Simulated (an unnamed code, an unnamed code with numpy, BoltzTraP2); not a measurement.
# Carriers in LuGaP2 (invented, CuAu-ordered zincblende type), part 3 of 4

Aim: where do the bands of LuGaP2 (invented, CuAu-ordered zincblende type) have their extrema, how heavy are electrons and holes, and what Seebeck coefficient follows?

unnamed code; DFT PBEsol, scalar-relativistic, plane waves, PAW.

So far, gap on the ground-state mesh (eV): step 2 (a first look on a coarse mesh) 0.379; step 3 (relaxing cell and atoms, k-mesh 6×6×4) 0.281; step 4 (relaxing cell and atoms, k-mesh 10×10×6, smearing width 0.01 eV) 0.227; step 7 (k-mesh 10×10×6, smearing width 0.01 eV, other band count) 0.227.

### Step 8. Boltzmann transport at constant relaxation time

The bands are interpolated by star functions and summed on a fine mesh. With rigid bands and one relaxation time τ, the Seebeck coefficient is free of τ and the conductivities scale with it.

This step: DFT PBEsol, scalar-relativistic, plane waves, PAW (unnamed code with numpy post-processing).

This step gave:

```yaml
hole_density_of_states_mass_at_300_k: 1.79 m_e, all valleys
electron_density_of_states_mass_at_300_k: 0.434 m_e, all valleys; rough where light
gap_used: 0.2274 eV
```

Rigid bands, constant relaxation time; rows that the mesh does not resolve are left out; y agrees with x. Transport, by row, the first 40 of 48 rows:

```
T (K)  doping (cm^-3, + holes)  mu - E_VBM (eV)  S x (uV/K)  S z (uV/K)  sigma/tau x (1/(Ω m s))  sigma/tau z (1/(Ω m s))  kappa_e/tau x (W/(m K s))  kappa_e/tau z (W/(m K s))  S² sigma/tau x (W/(m K² s))  S² sigma/tau z (W/(m K² s))  R_H, B along z (cm³/C)  Lorenz number (1e-8 V²/K²)  conductivity mass (m_e)  minority/majority carriers  mean S with tau ~ 1/DOS (uV/K)
  300                 -1.00e21           0.8653       -21.4        -8.9                  4.83e19                  7.17e19                    3.51e14                    5.26e14                      2.21e10                       5.64e9                -0.00622                        2.43                    0.502                    1.70e-16                            -0.6
  300                 -3.00e20           0.5661         -44       -28.9                  1.42e19                  3.04e19                    1.03e14                    2.16e14                      2.75e10                      2.53e10                 -0.0258                        2.39                    0.432                    6.20e-11                             -15
  300                 -1.00e20           0.3989       -64.7       -57.1                  4.32e18                  1.20e19                    3.08e13                    8.12e13                      1.81e10                      3.90e10                 -0.0633                        2.31                     0.41                     1.20e-7                           -36.9
  300                 -3.00e19           0.2991        -124      -116.4                  1.29e18                  3.90e18                    8.25e12                    2.40e13                      1.99e10                      5.29e10                  -0.209                        2.08                    0.391                     1.90e-5                           -87.5
  300                 -1.00e19           0.2481      -200.5      -193.6                  4.31e17                  1.35e18                    2.61e12                    7.68e12                      1.73e10                      5.05e10                  -0.625                        1.95                    0.383                     4.10e-4                          -156.9
  300                 -3.00e18           0.2087        -293        -288                  1.30e17                  4.13e17                    9.27e11                    2.55e12                      1.12e10                      3.42e10                   -2.05                        2.18                    0.379                      0.0062                          -248.5
  300                 -1.00e18           0.1792      -353.2      -360.7                  4.69e16                  1.47e17                    7.84e11                    1.70e12                       5.85e9                      1.91e10                   -5.46                        4.52                        -                       0.055                          -332.8
  300                 -1.00e17           0.1464      -194.3      -300.4                  1.77e16                  5.00e16                    1.51e12                    3.03e12                       6.67e8                       4.51e9                   -8.02                        23.6                        -                        0.68                          -408.9
  300                  1.00e17           0.1362       -23.7      -178.3                  1.55e16                  4.01e16                    1.70e12                    3.67e12                      8690000                       1.28e9                   -3.45                        33.1                        -                        0.68                          -407.2
  300                  1.00e18           0.1042       436.5       353.8                  2.50e16                  4.78e16                    1.14e12                    3.17e12                       4.76e9                       5.98e9                    7.66                        18.6                        -                       0.057                          -107.4
  300                  3.00e18           0.0768       454.9       441.1                  6.46e16                  1.15e17                    7.41e11                    1.84e12                      1.34e10                      2.24e10                    3.69                        4.53                     1.05                       0.007                           272.2
  300                  1.00e19           0.0448       367.9       366.1                  2.11e17                  3.72e17                    1.29e12                    2.44e12                      2.86e10                      4.99e10                    1.16                         2.1                     1.06                     6.10e-4                           307.2
  300                  3.00e19           0.0134         277       276.6                  6.32e17                  1.11e18                    3.60e12                    6.43e12                      4.85e10                      8.50e10                   0.385                        1.91                     1.07                     6.10e-5                             230
  300                  1.00e20           -0.028       181.8       182.1                  2.09e18                  3.67e18                    1.24e13                    2.18e13                      6.91e10                      1.22e11                   0.114                        1.98                     1.08                     3.70e-6                           139.3
  300                  3.00e20          -0.0832       109.4       109.5                  6.10e18                  1.08e19                    3.94e13                    6.84e13                      7.29e10                      1.29e11                  0.0375                        2.14                     1.11                     1.40e-7                            73.3
  300                  1.00e21            -0.19          58        53.9                  1.92e19                  3.33e19                    1.35e14                    2.27e14                      6.45e10                      9.67e10                  0.0103                        2.31                     1.18                    7.00e-10                            30.9
  600                 -1.00e21           0.8578       -43.2       -31.1                  4.79e19                  7.10e19                    6.96e14                    1.02e15                      8.93e10                      6.85e10                -0.00612                        2.41                    0.507                     1.10e-8                            -5.4
  600                 -3.00e20           0.5562       -81.8       -59.6                  1.42e19                  2.95e19                    2.02e14                    4.02e14                      9.54e10                      1.05e11                 -0.0253                        2.32                    0.437                     1.30e-5                           -30.6
  600                 -1.00e20           0.3848      -126.7      -107.7                  4.41e18                  1.15e19                    6.40e13                    1.45e14                      7.08e10                      1.34e11                 -0.0666                        2.24                    0.416                       0.001                           -73.1
  600                 -3.00e19           0.2727        -191      -179.8                  1.36e18                  3.83e18                    2.60e13                    5.72e13                      4.97e10                      1.24e11                    -0.2                        2.78                    0.398                       0.029                            -147
  600                 -1.00e19           0.2128      -191.9      -207.5                  6.15e17                  1.72e18                    3.00e13                    5.72e13                      2.27e10                      7.39e10                  -0.374                        6.63                        -                        0.22                          -207.4
  600                 -3.00e18            0.184      -122.5      -174.6                  4.46e17                  1.18e18                    3.79e13                    7.21e13                       6.69e9                      3.60e10                  -0.369                        11.9                        -                        0.62                          -233.8
  600                 -1.00e18           0.1754       -85.8      -151.5                  4.16e17                  1.07e18                    4.02e13                    7.77e13                       3.06e9                      2.47e10                  -0.323                        13.8                        -                        0.85                          -239.4
  600                 -1.00e17           0.1715       -66.9      -138.7                  4.05e17                  1.03e18                    4.11e13                    8.02e13                       1.82e9                      1.99e10                  -0.295                        14.7                        -                        0.98                          -241.3
  600                  1.00e17           0.1706       -62.6      -135.7                  4.03e17                  1.02e18                    4.13e13                    8.08e13                       1.58e9                      1.89e10                  -0.288                        14.9                        -                        0.98                          -241.7
  600                  1.00e18           0.1668       -42.3      -121.2                  3.95e17                  9.90e17                    4.21e13                    8.32e13                       7.08e8                      1.45e10                  -0.254                        15.7                        -                        0.86                            -243
  600                  3.00e18           0.1585         5.1       -84.6                  3.84e17                  9.30e17                    4.33e13                    8.79e13                     10100000                       6.65e9                  -0.167                        17.1                        -                        0.63                          -243.9
  600                  1.00e19           0.1327       157.2        59.2                  4.04e17                  8.69e17                    4.21e13                    9.42e13                       9.98e9                       3.04e9                   0.129                        17.7                        -                        0.24                          -222.3
  600                  3.00e19           0.0862         297       254.3                  6.88e17                  1.27e18                    2.98e13                    7.16e13                      6.07e10                      8.21e10                   0.262                        8.27                        -                       0.043                           -51.9
  600                  1.00e20           0.0193       263.3       254.9                  2.02e18                  3.54e18                    3.07e13                    5.77e13                      1.40e11                      2.30e11                   0.106                        2.62                     1.12                      0.0037                           151.3
  600                  3.00e20          -0.0559       185.3       179.5                  5.90e18                  1.02e19                    7.43e13                    1.21e14                      2.02e11                      3.29e11                  0.0357                        2.04                     1.15                     2.90e-4                           126.3
  600                  1.00e21          -0.1745         111       101.1                  1.88e19                  3.14e19                    2.46e14                    3.82e14                      2.31e11                      3.21e11                 0.00986                        2.12                     1.23                     8.80e-6                            58.7
  900                 -1.00e21           0.8447       -66.4       -48.1                  4.74e19                  6.96e19                    1.04e15                    1.48e15                      2.09e11                      1.61e11                -0.00596                        2.41                    0.515                     6.50e-6                           -10.4
  900                 -3.00e20           0.5397      -115.1       -87.4                  1.43e19                  2.85e19                    3.03e14                    5.58e14                      1.89e11                      2.18e11                 -0.0245                        2.26                    0.445                      0.0011                           -48.5
  900                 -1.00e20           0.3631      -165.3      -140.6                  4.73e18                  1.13e19                    1.33e14                    2.53e14                      1.29e11                      2.24e11                 -0.0652                        2.78                        -                       0.031                          -103.3
  900                 -3.00e19           0.2586      -156.5      -158.6                  2.12e18                  5.23e18                    1.45e14                    2.51e14                      5.19e10                      1.32e11                  -0.116                        6.36                        -                        0.29                          -159.2
  900                 -1.00e19           0.2227      -105.8      -132.9                  1.68e18                  4.03e18                    1.71e14                    2.95e14                      1.88e10                      7.11e10                  -0.113                        9.59                        -                        0.66                          -178.4
  900                 -3.00e18           0.2101       -77.8      -115.4                  1.58e18                  3.72e18                    1.80e14                    3.14e14                       9.53e9                      4.95e10                  -0.103                        10.9                        -                        0.88                          -183.8
  900                 -1.00e18           0.2066       -68.9      -109.5                  1.55e18                  3.65e18                    1.82e14                    3.19e14                       7.36e9                      4.37e10                 -0.0992                        11.3                        -                        0.96                          -185.1
  900                 -1.00e17            0.205       -64.8      -106.7                  1.54e18                  3.61e18                    1.83e14                    3.21e14                       6.47e9                      4.12e10                 -0.0974                        11.4                        -                           1                          -185.7
```

Mean of the diagonal. Table of Seebeck coefficient by p-type doping:

| p-type doping (cm^-3) | 300 K (μV/K) | 600 K (μV/K) | 900 K (μV/K) |
| --- | --- | --- | --- |
| 1.0e17 | -75.2 | -86.9 | -77.9 |
| 1.0e18 | 409 | -68.6 | -74.2 |
| 3.0e18 | 450 | -24.8 | -65.6 |
| 1.0e19 | 367 | 124 | -33.7 |
| 3.0e19 | 277 | 283 | 60.8 |
| 1.0e20 | 182 | 260 | 223 |
| 3.0e20 | 109 | 183 | 223 |
| 1.0e21 | 56.6 | 108 | 149 |

The density of states has structure finer than the step of the table below, so its rows give means over 0.1 eV, whole bins alone (the curve runs from -1.5 to 1.72 eV). Peaks (eV: height): -1.34: 5.36, -0.90: 6.18, -0.50: 8.06.

Density of states against energy, zero at the valence-band maximum; means over each step:

energy (eV), density of states (states/eV/cell) and a bar:
```
     -1.4       5.04 ######################
     -1.3       4.54 ####################
     -1.2       3.25 ##############
     -1.1       2.63 ###########
     -1.0       2.97 #############
     -0.9       4.12 ##################
     -0.8       1.97 #########
     -0.7       2.42 ###########
     -0.6       5.54 ########################
     -0.5       6.88 ##############################
     -0.4       2.15 #########
     -0.3       1.15 #####
     -0.2       0.83 ####
     -0.1       0.52 ##
      0.0       0.12 #
      0.1       0.00 
      0.2       0.00 
      0.3       0.05 
      0.4       0.08 
      0.5       0.12 #
      0.6       0.17 #
      0.7       0.22 #
      0.8       0.27 #
      0.9       0.34 #
      1.0       0.43 ##
      1.1       0.53 ##
      1.2       0.67 ###
      1.3       1.02 ####
      1.4       1.33 ######
      1.5       1.64 #######
      1.6       2.33 ##########
```

The hot, lightly doped rows show conduction by both carriers. Its onset is set by the gap, which a semilocal level does not get right.

Settings: bands on 14×14×10 points, 1389 star functions (5 a point), sums on 81×81×55; no shift of the gap.

The thermal density-of-states mass of electrons, 0.43 mₑ, agrees with 0.44 mₑ from the curvature and the valley count.

Measured cost of this study's runs, whether or not they are used above (unnamed code, PBEsol, LuGaP2, 4 atoms, cutoff 420 eV), all on 2 threads of AMD EPYC 9R45 (Zen 5), shared host:

| run | k-mesh | dense mesh | runs | wall time |
| --- | --- | --- | --- | --- |
| SCF | 4×4×4 | – | 1 | 1.2 s |
| cell relaxation | 6×6×4 | – | 1 | 8.7 s |
| cell relaxation | 10×10×6 | – | 3 | 15 to 34 s each |
| SCF, dense-mesh levels and bands, from a saved state | 10×10×6 | 14×14×10 | 1 | 12 s |
| SCF and states at listed k-points, from a saved state | 10×10×6 | – | 1 | 12 s |

[end of part 3 of 4]

[Launcher and loader lines and one remark on files are left out of these logs.]

[Logs are printed without paths, hosts, clocks, repeated set-up lines and the standing remarks that a program may print on its own settings, such as how far it seeks lower states.]

[Hosts, paths, dates, database ids (printed as entryN), source tags and the programs' standing remarks are cut or masked in the printed files.]
